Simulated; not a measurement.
# A low-energy model for VS2 (1T sheet): bands, U and J

Aim: U, U′ and J for the V t2g shell of VS2 (1T sheet).

Method: non-magnetic LDA, then constrained RPA, plane waves, PAW.

### Step 1. Set-up

The cell holds 3 atoms: 1 V and 2 S. Its edges and angles: a = 3.098 Å, b = 3.098 Å, c = 29.382 Å, α = 90.0°, β = 90.0°, γ = 120.0°. Vacuum lies along c.

The structure was relaxed with LDA. The structure was generated from a model, not taken from a measurement. The runs that relaxed it are not among those shown. The program's search for lower electronic states was switched off, so nothing shows that the state found is the lowest. The default PAW set here is soft_2. Its files were made with PBE. The Coulomb interaction is cut off across the vacuum.

### Step 2. LDA bands and orbital weights

This step: DFT, LDA, plane waves, PAW.

input.yaml reads:

```yaml
crystal:
  lattice:
    - [0.0, 2.19068703, 2.19068703]
    - [2.19068703, -2.19068703, 0.0]
    - [16.96351674, 16.96351674, -16.96351674]
  atoms:
    - { symbol: V, position: [0.0, 0.0, 0.3197713847] }
    - { symbol: S, position: [0.3333333333, 0.6666666667, 0.3693915421] }
    - { symbol: S, position: [0.6666666667, 0.3333333333, 0.2701512273] }
  periodic: [true, true, false]
kpoints:
  mp_grid: { grid: [9, 9, 1] }
  band_path:
    path:
      - [0.0, 0.0, 0.0]
      - [0.5, 0.0, 0.0]
      - [0.33333333, 0.33333333, 0.0]
      - [0.0, 0.0, 0.0]
    npoints: 10
hamiltonian:
  xc: lda
scf:
  occupations: { method: gaussian, width: 0.08 }
  n_extra_bands: 19
  max_iter: 150
  lower_state_search: "off"
output:
  eigenvalues: true
  forces: true
  stress: true
  fatbands: true
  write_density: true
  write_potential: true
  elf: true
  volumetric_format: npy
```

Started as:

```sh
> dft run input.yaml --threads 8 --pin off --max-ram 14745MiB --backend cpu --events-out ev --progress --plain --runs-dir out
```

Numbers of over 12 decimals in the logs are rounded to 6 here.

The log of the run:

```text
scf.n_extra_bands = 19 over 13 filled bands (N_el = 25.0): the run solves 32 bands
Engine: dft, aarch64-unknown-linux-gnu
Pseudopotentials: kind: paw
Pseudopotential: V, paw, valence charge 13, recommended cutoff 420 eV (normal), V.paw
Pseudopotential: S, paw, valence charge 6, recommended cutoff 420 eV (normal), S.paw
Functional definition: SPW92
  exchange = slater_x
  correlation = pw_c
Crystal: 3 atoms, lattice volume = 244.229 Å³
Basis set: ecut = 420 eV, 4755 PW (Γ)
Bands: 32, of which v1, the nominal top of the filled ones, is band 13 counted from 1 (12 counted from 0)
Symmetry: 12 space group operations
Space group: P-3m1 (ITA 164), of the structure as read, at distance tolerance 6.3e-5 Å
k-points: 12 of 81
Non-local potential: V, projectors of the file, l = 0: 3, l = 1: 2, l = 2: 3, l = 3: 1
Non-local potential: S, projectors of the file, l = 0: 2, l = 1: 2, l = 2: 2
PAW form: soft (Blöchl's): semilocal exchange-correlation on the pseudo side does not see the compensation charge
PAW frozen core: V, regenerated for the run's functional, and the local potential with it (the file was generated under x = pbe(κ = 0.804, μ = 0.219515), c = pbe(β = 0.066725))
PAW frozen core: S, regenerated for the run's functional, and the local potential with it (the file was generated under x = pbe(κ = 0.804, μ = 0.219515), c = pbe(β = 0.066725))
PAW one-centre angular grid: V, 590 points (default); XC on 64 Gauss nodes
PAW one-centre angular grid: S, 110 points (default); XC on 64 Gauss nodes
Initial density: superposition of atomic densities (neutral atoms: chi_scale 0, normalization atom), corrected by the library's trained network
Initial wavefunctions: pseudopotential atomic-orbital guess
Functional: x = slater, c = lda
SCF iter   1: F=—  HF=-4602.248522 eV  |F-HF|=—  |Δ(HF+E_count)|=         —  Δρ=6.00e-3  dr2=1.52e-1  ethr=1.77e-3  ⟨swp⟩=11.9  Hψ=3201  notcnv=0  defer=93
preconditioner: auto → LDOS  [metal: Δε(μ)=0.024 eV  Ē_g=13.502 eV  σ=0.080 eV  W_gap=0.17  n_scr=16 (ndim 8)  ℏωp=9.8 eV  f_vac=0.766  D(μ)=6.94/eV (n_scr^D=20)  β→1.0]
SCF iter   2: F=—  HF=-4602.237953 eV  |F-HF|=—  |Δ(HF+E_count)|=   1.06e-2  Δρ=3.33e-3  dr2=4.89e-2  ethr=6.06e-4  ⟨swp⟩=1.2  Hψ=485  notcnv=0  defer=175
SCF iter   3: F=—  HF=-4602.235926 eV  |F-HF|=—  |Δ(HF+E_count)|=   2.03e-3  Δρ=2.09e-3  dr2=1.37e-2  ethr=1.96e-4  ⟨swp⟩=2.3  Hψ=303  notcnv=0  defer=175
SCF iter   4: F=—  HF=-4602.234618 eV  |F-HF|=—  |Δ(HF+E_count)|=   1.31e-3  Δρ=4.36e-4  dr2=1.25e-3  ethr=5.47e-5  ⟨swp⟩=3.0  Hψ=383  notcnv=0  defer=175
SCF iter   5: F=—  HF=-4602.234595 eV  |F-HF|=—  |Δ(HF+E_count)|=   2.24e-5  Δρ=1.67e-4  dr2=1.13e-4  ethr=5.02e-6  ⟨swp⟩=3.2  Hψ=361  notcnv=0  defer=175
SCF iter   6: F=—  HF=-4602.234615 eV  |F-HF|=—  |Δ(HF+E_count)|=   2.00e-5  Δρ=4.69e-5  dr2=8.26e-6  ethr=4.53e-7  ⟨swp⟩=2.5  Hψ=355  notcnv=0  defer=175
SCF iter   7: F=—  HF=-4602.234580 eV  |F-HF|=—  |Δ(HF+E_count)|=   3.48e-5  Δρ=1.62e-5  dr2=1.21e-6  ethr=3.31e-8  ⟨swp⟩=3.3  Hψ=436  notcnv=0  defer=175
SCF iter   8: F=—  HF=-4602.234582 eV  |F-HF|=—  |Δ(HF+E_count)|=   1.48e-6  Δρ=4.32e-6  dr2=1.22e-7  ethr=4.85e-9  ⟨swp⟩=2.8  Hψ=346  notcnv=0  defer=175
SCF iter   9: F=-4602.234582 eV  HF=-4602.234582 eV  |F-HF|=2.90e-10  |Δ(HF+E_count)|=  5.55e-11  Δρ=8.36e-7  dr2=2.68e-9  ethr=4.00e-10  ⟨swp⟩=28.4  Hψ=4802  notcnv=0
SCF 1 converged in 9 iterations: F = -4602.234582 eV  dr2 = 2.68e-9
  greatest PAW one-centre occupation: 1.000 electrons in one spin orbital (limit 2), on the V atom at site 0 (counted from 0), in its partial waves of l = 0
NSCF: frozen V_eff on 31 k-points
WARN: The output density's exchange-correlation potential varies sharply where the density is thin. Do not read a vacuum level from v_tot or v_xc, or from such a field of the output density. On a cell that repeats whose density bears no net charge and no dipole along the vacuum's axis use v_es (v_loc + v_h of the components); under efield.dipole_correction with no amplitude use v_es + v_field, which holds any externa [...]
SCF converged after 9 iterations
Free energy (F): -4602.234582 eV
Harris-Foulkes:  -4602.234582 eV  (|F-HF|=2.90e-10)
Internal energy: -4602.213912 eV  (E = F + TS)
E sigma→0 (E₀):  -4602.224247 eV
Entropy (-TS):   -0.020670 eV (-6.890 meV/atom)
Fermi energy:    -5.688878 eV
--- Per-component energies (eV) ---
  E_band       = -591.406308
  E_kinetic    = 553.587464
  E_local      = -42572.573968  (includes V_loc(G=0)·N_el)
  E_nonlocal   = 16.981650
  E_hartree    = 20980.678265
  E_xc         = -323.250193
  E_vxc        = -342.151626  (∫ρ·V_xc dr)
  E_paw        = -2198.596086  (= ΣΔE_a)
  E_vpaw       = -208.598659  (= ΣTr[D̂ρ^β])
  E_aug_tail   = 0.000244  (compensation charges beyond the density's cutoff)
  E_ewald      = 18940.306168
  E_core_change = 0.652545  (= ΣΔE_core)
  E_smearing   = -0.020670  (= −TS)
  E_closure    = -0.000000  (closes the sum)
  Σ components = -4602.234582   (vs F -4602.234582, Δ=0.00e0)
--- Forces (eV/Å), atoms counted from 1 ---
  atom   1  V     -0.00000000     0.00000000     0.00000000
  atom   2  S      0.01034884     0.01034884    -0.01034884
  atom   3  S     -0.01034884    -0.01034884     0.01034884
  max |Σ_I F_I| component: 0.00e0 eV/Å
--- 2D stress c σ (N/m, compression-positive) ---
       -0.053909       0.026954      -0.026954
        0.026954      -0.053909      -0.026954
       -0.026954      -0.026954      -0.053909
  P = ½ c Tr σ = -0.0809 N/m
--- Band table (eV; the first three rows and the last of 12) ---
  k-point 0: bands = [... 9 lower, -7.9451, -5.7584, -5.7584, -5.5824, -4.9254, -4.9254, -1.9345 (-1.9345°), -1.9345 (-1.9345°), ... 15 higher]
  k-point 1: bands = [... 9 lower, -7.4265, -6.7049, -6.2502, -5.6817, -4.7117, -4.5357, -2.5691, -2.0878, ... 15 higher]
  k-point 2: bands = [... 9 lower, -8.3335, -7.1822, -6.7643, -5.9657, -4.4810, -4.3011, -3.0494, -2.2335, ... 15 higher]
  k-point 11: bands = [... 9 lower, -9.1957, -8.6222, -8.6222, -4.6032, -4.5471, -4.5471, -2.6481, -2.6481, ... 15 higher]
  ° read free of the cell's end (the report's vacuum.weakly_bound_levels)
```

The job ended after 2.8 s (8 threads of Arm Neoverse V2, shared host; peak memory 0.66 GiB).

The column dr2 measures how far the density is from self-consistency, as an energy; F and HF (Harris–Foulkes) agree once it is small.

The electronic bands at the labelled points (eV, zero at the Fermi level):

| point | band 9 | band 10 | band 11 | band 12 | band 13 | band 14 | band 15 | band 16 |
| --- | --- | --- | --- | --- | --- | --- | --- | --- |
| Γ | -2.76 | -2.26 | -0.07 | -0.07 | 0.11 | 0.76 | 0.76 | 3.75 |
| halfway | -3.43 | -2.66 | -1.57 | -1.14 | -0.38 | 1.26 | 1.38 | 2.71 |
| M | -3.65 | -2.99 | -2.37 | -1.06 | -0.85 | 1.18 | 1.76 | 3.58 |
| halfway | -3.65 | -3.37 | -2.78 | -2.46 | 0.25 | 1.27 | 1.57 | 2.74 |
| K | -4.93 | -3.51 | -2.93 | -2.93 | 1.09 | 1.14 | 1.14 | 3.04 |
| halfway | -3.85 | -2.56 | -2.53 | -1.43 | 0.15 | 0.92 | 1.55 | 2.55 |
| Γ | -2.76 | -2.26 | -0.07 | -0.07 | 0.11 | 0.76 | 0.76 | 3.75 |

Of the projections kept (V 3d, S 3p), the largest for each band there; the rest of the weight can lie on other orbitals:

| point | band 9 | band 10 | band 11 | band 12 | band 13 | band 14 | band 15 | band 16 |
| --- | --- | --- | --- | --- | --- | --- | --- | --- |
| Γ | V 3d 0.62 | S 3p 0.99 | V 3d 0.97 | V 3d 0.97 | V 3d 0.72 | S 3p 0.99 | S 3p 0.99 | S 3p 0.62 |
| M | S 3p 0.52 | V 3d 0.50 | S 3p 0.95 | S 3p 0.97 | V 3d 0.75 | V 3d 1.00 | V 3d 0.86 | S 3p 0.50 |
| K | S 3p 0.76 | S 3p 0.97 | S 3p 0.66 | S 3p 0.66 | V 3d 0.87 | V 3d 0.76 | V 3d 0.76 | V 3d 0.56 |
| Γ | V 3d 0.62 | S 3p 0.99 | V 3d 0.97 | V 3d 0.97 | V 3d 0.72 | S 3p 0.99 | S 3p 0.99 | S 3p 0.62 |

ELF in the ca plane at fractional y = 0.000, with atoms of V within 0.2 Å of it. It is the smooth field of the valence electrons, not physical close to the nuclei.

Ten even steps from '0' (0.00) to '9' (0.79), each cell a mean:
```
00000000000000000011214998412110000000000000
00000000000000000235642464246531000000000000
00000000000000013589985212589975310000000000
00000000000000025899998435899998520000000000
00000000000000014799997323799997410000000000
00000000000000001367873222378753100000000000
00000000000000000013423787324310000000000000
00000000000000000001115989411100000000000000
```
Columns run along c (16.0 Å, from fractional 0.02 to 0.57 of the cell), rows up along a (3.1 Å). Atoms in or near the plane, at fractional coordinates: V at (0.32, 0.00).

Electrostatic potential energy in the ca plane at fractional y = 0.000, with atoms of V within 0.2 Å of it. With pseudopotentials it is smooth inside the atoms' cores, unlike the true potential.

Ten even steps from '0' (-32 eV) to '9' (0 eV), each cell a mean:
```
99999999999999999999871000178999999999999999
99999999999999999998874101478899999999999999
99999999999999999987777666777789999999999999
99999999999999999986567888765689999999999999
99999999999999999986667777766789999999999999
99999999999999999998776324677899999999999999
99999999999999999999872000278999999999999999
99999999999999999999860000068999999999999999
```
Columns run along c (16.0 Å, from fractional 0.02 to 0.57 of the cell; values clipped at the 3rd and 97th percentile), rows up along a (3.1 Å). Atoms in or near the plane, at fractional coordinates: V at (0.32, 0.00).

### Step 3. Constrained RPA: V t2g + anion p, bands v7 to c2, 6×6×1 mesh, medium accuracy

Constrained RPA screens the interaction with every transition except those inside the target bands, which a later many-body model would treat itself.

This step: constrained RPA on LDA, plane waves, PAW.

input.yaml, the sections that differ from step 2:

```yaml
kpoints:
  mp_grid: { grid: [9, 9, 1] }
output:
  crpa:
    kmesh: [6, 6, 1]
    target_bands: [v7, c2]
    projections:
      - { species: V, l: d, shell: 3, orbitals: [dxz, dyz, dxy] }
      - { species: S, l: p, shell: 3 }
  local_orbitals:
    kmesh: [12, 12, 1]
    orbitals:
      - { species: V, l: d, shell: 3, orbitals: [dxz, dyz, dxy] }
      - { species: S, l: p, shell: 3 }
    window: { bands: [v7, c2] }
    seedname: lo
# crystal, hamiltonian, scf: as in step 2
```

The log of the run:

```text
[...]
Crystal: 3 atoms, lattice volume = 244.229 Å³
Basis set: ecut = 420 eV, 4755 PW (Γ)
Bands: 32, of which v1, the nominal top of the filled ones, is band 13 counted from 1 (12 counted from 0)
Symmetry: 12 space group operations
[...]
k-points: 12 of 81
[...]
SCF iter   1: F=—  HF=-4602.248498 eV  |F-HF|=—  |Δ(HF+E_count)|=         —  Δρ=6.00e-3  dr2=1.52e-1  ethr=1.77e-3  ⟨swp⟩=11.9  Hψ=3201  notcnv=0  defer=93
[...]
SCF iter   9: F=-4602.234582 eV  HF=-4602.234582 eV  |F-HF|=2.26e-10  |Δ(HF+E_count)|=  7.90e-10  Δρ=7.39e-7  dr2=2.76e-9  ethr=4.00e-10  ⟨swp⟩=17.4  Hψ=3441  notcnv=0
SCF 1 converged in 9 iterations: F = -4602.234582 eV  dr2 = 2.76e-9
[...]
NSCF: frozen V_eff on 22 k-points
[...]
cRPA screening: q 1/36
cRPA screening: q 2/36
cRPA screening: q 6/36 (q-point 3)
cRPA screening: q 10/36 (q-point 4)
cRPA screening: q 12/36 (q-point 8)
cRPA screening: q 14/36 (q-point 9)
cRPA screening: q 18/36 (q-point 10)
cRPA screening: q 22/36 (q-point 11)
cRPA screening: q 26/36 (q-point 12)
cRPA screening: q 28/36 (q-point 15)
cRPA screening: q 30/36 (q-point 16)
cRPA screening: q 34/36 (q-point 17)
cRPA screening: q 36/36 (q-point 22)
SCF converged after 9 iterations
Free energy (F): -4602.234582 eV
[...]
Internal energy: -4602.213912 eV  (E = F + TS)
E sigma→0 (E₀):  -4602.224247 eV
Entropy (-TS):   -0.020670 eV (-6.890 meV/atom)
Fermi energy:    -5.688880 eV
[...]
--- Band table (eV; the first three rows and the last of 12) ---
  k-point 0: bands = [... 9 lower, -7.9451, -5.7584, -5.7584, -5.5824, -4.9254, -4.9254, -1.9345, -1.9345, ... 15 higher]
  k-point 1: bands = [... 9 lower, -7.4265, -6.7049, -6.2502, -5.6817, -4.7117, -4.5357, -2.5691, -2.0878, ... 15 higher]
  k-point 2: bands = [... 9 lower, -8.3335, -7.1822, -6.7643, -5.9657, -4.4810, -4.3012, -3.0494, -2.2335, ... 15 higher]
  k-point 11: bands = [... 9 lower, -9.1957, -8.6222, -8.6222, -4.6032, -4.5471, -4.5471, -2.6481, -2.6481, ... 15 higher]
  the weakly bound empty levels are not read free of the cell's end (no_gap_told)
--- cRPA (band scheme, projected local orbitals): target bands 7..15 (1-based), 9 Wannier function(s), 6×6×1 mesh, 30 bands' worth read of 35 solved, ecut_chi 136.0 eV, v(q+G=0) probe_charge, pair densities all_electron ---
  χ-basis size per q: N_G = 817..903
  window electrons = 13.0000, filled by tetrahedron_uncorrected; constrained ε̄⁻¹(q = 0, 0) head = 0.669288; min gauge Gram eig = 0.3597
  Kanamori averages over each shell's own Wannier functions (sites counted from 0, functions from 1):
  Each shell's averages of U are screened by what lies outside the whole window alone: parameters of one model of all the shells.
    Site 0, 3D, 3 of 5 d orbitals (Wannier functions 1, 2, 3; wannier90's mr 2, 3, 5):
      screened: U = 5.0471 eV, U' = 4.0595 eV, J = 0.4860 eV
      screened, to within: U = 1.8e-2 eV, U' = 1.8e-2 eV, J = 8.1e-4 eV
      bare: V = 17.3014 eV, V' = 16.0344 eV, J = 0.6225 eV
    Site 1, 3P, 3 of 3 p orbitals (Wannier functions 4, 5, 6; wannier90's mr 1, 2, 3):
      screened: U = 4.5869 eV, U' = 3.6855 eV, J = 0.3651 eV
      screened, to within: U = 8.5e-3 eV, U' = 8.5e-3 eV, J = 7.5e-4 eV
      bare: V = 11.7934 eV, V' = 10.2385 eV, J = 0.5832 eV
    Site 2, 3P, 3 of 3 p orbitals (Wannier functions 7, 8, 9; wannier90's mr 1, 2, 3):
      screened: U = 4.5869 eV, U' = 3.6855 eV, J = 0.3651 eV
      screened, to within: U = 8.5e-3 eV, U' = 8.5e-3 eV, J = 7.5e-4 eV
      bare: V = 11.7934 eV, V' = 10.2385 eV, J = 0.5832 eV
  Hermiticity witness max|P − P†| over intra, direct and exchange elements: 1.24e-14 eV (screened), 9.73e-17 eV (bare)
  Reality witness max|Im| over intra, direct and exchange elements: 2.03e-12 eV (screened), 4.36e-12 eV (bare)
```

Wall time 93 s (8 threads); peak memory 2.3 GiB.

Numbers from this step:

| Property | Result |
| --- | --- |
| U | 5.047 eV |
| U prime (inter-orbital) | 4.059 eV |
| J | 0.4860 eV |
| bare V | 17.30 eV |
| bare J | 0.6225 eV |
| stated bound on U | 0.01797 eV |
| U over bare V | 0.2917 |
| electrons in the window | 13.00 |
| head of the constrained inverse dielectric matrix | 0.6693 |
| least eigenvalue of the projection's overlap | 0.3597 |
| target functions | 9 |
| bands in the sums | 30 |
| r.m.s. miss of the model bands | 0.001427 eV |
| width of the target bands | 8.196 eV |
| weight of the projected orbitals in the window | 0.9549 |

On the V t2g shell, screening brings the on-site interaction from 17.3 eV down to U = 5.05 eV.

Kanamori averages over each shell's functions. Crpa shells, by row:

| site | element | shell | orbitals | U (eV) | U' (eV) | J (eV) | bare V (eV) | bare V' (eV) | bare J (eV) | bound on U (eV) |
| --- | --- | --- | --- | --- | --- | --- | --- | --- | --- | --- |
| 1 | V | 3D | 3 | 5.047 | 4.059 | 0.486 | 17.3 | 16.03 | 0.6225 | 0.01797 |
| 2 | S | 3P | 3 | 4.587 | 3.686 | 0.3651 | 11.79 | 10.24 | 0.5832 | 0.008467 |
| 3 | S | 3P | 3 | 4.587 | 3.686 | 0.3651 | 11.79 | 10.24 | 0.5832 | 0.008467 |

Projected local orbitals of the target window. Electronic bands along the path, in eV, zero at the Fermi level; # counts the bands kept:

| point | #3 | #4 | #5 | #6 | #7 | #8 | #9 |
| --- | --- | --- | --- | --- | --- | --- | --- |
| Γ | -2.76 | -2.26 | -0.07 | -0.07 | 0.11 | 0.76 | 0.76 |
| halfway | -3.43 | -2.66 | -1.57 | -1.14 | -0.38 | 1.26 | 1.38 |
| M | -3.65 | -2.99 | -2.37 | -1.06 | -0.85 | 1.18 | 1.76 |
| halfway | -3.65 | -3.37 | -2.78 | -2.46 | 0.25 | 1.27 | 1.57 |
| K | -4.93 | -3.51 | -2.93 | -2.93 | 1.09 | 1.14 | 1.14 |
| halfway | -3.85 | -2.56 | -2.53 | -1.43 | 0.15 | 0.92 | 1.55 |
| Γ | -2.76 | -2.26 | -0.07 | -0.07 | 0.11 | 0.76 | 0.76 |

The same for Kohn-Sham, solved directly:

| point | #3 | #4 | #5 | #6 | #7 | #8 | #9 |
| --- | --- | --- | --- | --- | --- | --- | --- |
| Γ | -2.76 | -2.26 | -0.07 | -0.07 | 0.11 | 0.76 | 0.76 |
| M | -3.65 | -2.99 | -2.37 | -1.06 | -0.85 | 1.18 | 1.76 |
| K | -4.93 | -3.51 | -2.93 | -2.93 | 1.09 | 1.14 | 1.14 |
| Γ | -2.76 | -2.26 | -0.07 | -0.07 | 0.11 | 0.76 | 0.76 |

The first set of electronic bands as a text plot (rows in eV):

```
    1.6 |             ***************        *********
    1.2 |   *********************************         *******
    0.9 |*******                      ***  **************  ******
    0.6 |                           **         ***
    0.2 |***                      **              *******    ****
   -0.1 |*********              **                       ********
   -0.5 |   **    ****         *                             ***
   -0.8 |   ****      *********                            **
   -1.1 |       ***************                       *******
   -1.5 |     ******                                **
   -1.8 |   ****    **         *                  **     ****
   -2.2 |***          ****      **             ***    ***    ****
   -2.5 |     ******      ************       **     **
   -2.9 |*****      ***********    **********     **     ********
   -3.2 |                      ****          *****    ***    ***
   -3.5 |   **    **      ************************         **
   -3.9 |     **      ****          *        **   ****   **
   -4.2 |       **  **               *              *****
   -4.6 |         **                  **   **     ****
   -4.9 |       **********              ***       **  ***
   -5.2 |     **      **  ************************       **
   -5.6 |*****                       ***                   ******
   -5.9 |               **         **
   -6.3 |                 *********
         Γ                   M           K                      Γ
```

Onsite levels, by row:

| orbital | level less Fermi level (eV) |
| --- | --- |
| V1 dxz | -0.2081 |
| V1 dyz | -0.2081 |
| V1 dxy | -0.2081 |
| S2 pz | -2.866 |
| S2 px | -2.866 |
| S2 py | -2.866 |
| S3 pz | -2.866 |
| S3 px | -2.866 |
| S3 py | -2.866 |

Largest distinct elements between sites. Hoppings, by row:

| from | to | cell | distance (Å) | t (eV) |
| --- | --- | --- | --- | --- |
| V1 dyz | S2 pz | 0 -1 0 | 2.308 | -0.9481 |
| S2 pz | S3 pz | 1 1 0 | 4.615 | 0.7023 |
| V1 dxy | V1 dxy | 0 1 0 | 3.098 | -0.5347 |
| S3 px | S3 py | 0 -1 0 | 3.098 | -0.4373 |
| S2 px | S2 px | 1 1 0 | 3.098 | 0.3708 |
| S2 pz | S3 pz | 0 1 0 | 3.421 | 0.3352 |
| S3 py | S3 px | 0 -1 0 | 3.098 | -0.2325 |
| V1 dxz | V1 dyz | 0 -1 0 | 3.098 | -0.1501 |
| V1 dxz | V1 dxz | 1 0 0 | 3.098 | 0.1472 |
| S2 py | S2 py | -1 -1 0 | 3.098 | -0.1219 |
| V1 dxz | S3 py | -2 -1 0 | 3.863 | -0.1095 |
| S2 pz | S3 pz | -1 0 0 | 3.421 | -0.0789 |

[end of part 1 of 2]

[Paths, hosts, dates, memory and timing lines, banners, echoed tables and standing remarks are left out of the program output.]

[Logs are printed without paths, hosts, clocks, repeated set-up lines and the standing remarks that a program may print on its own settings, such as how far it seeks lower states.]

[Runs of the session that timed out or met a known fault of the program may be left out.]

[Hosts, paths, dates, database ids (printed as entryN), source tags and the programs' standing remarks are cut or masked in the printed files.]
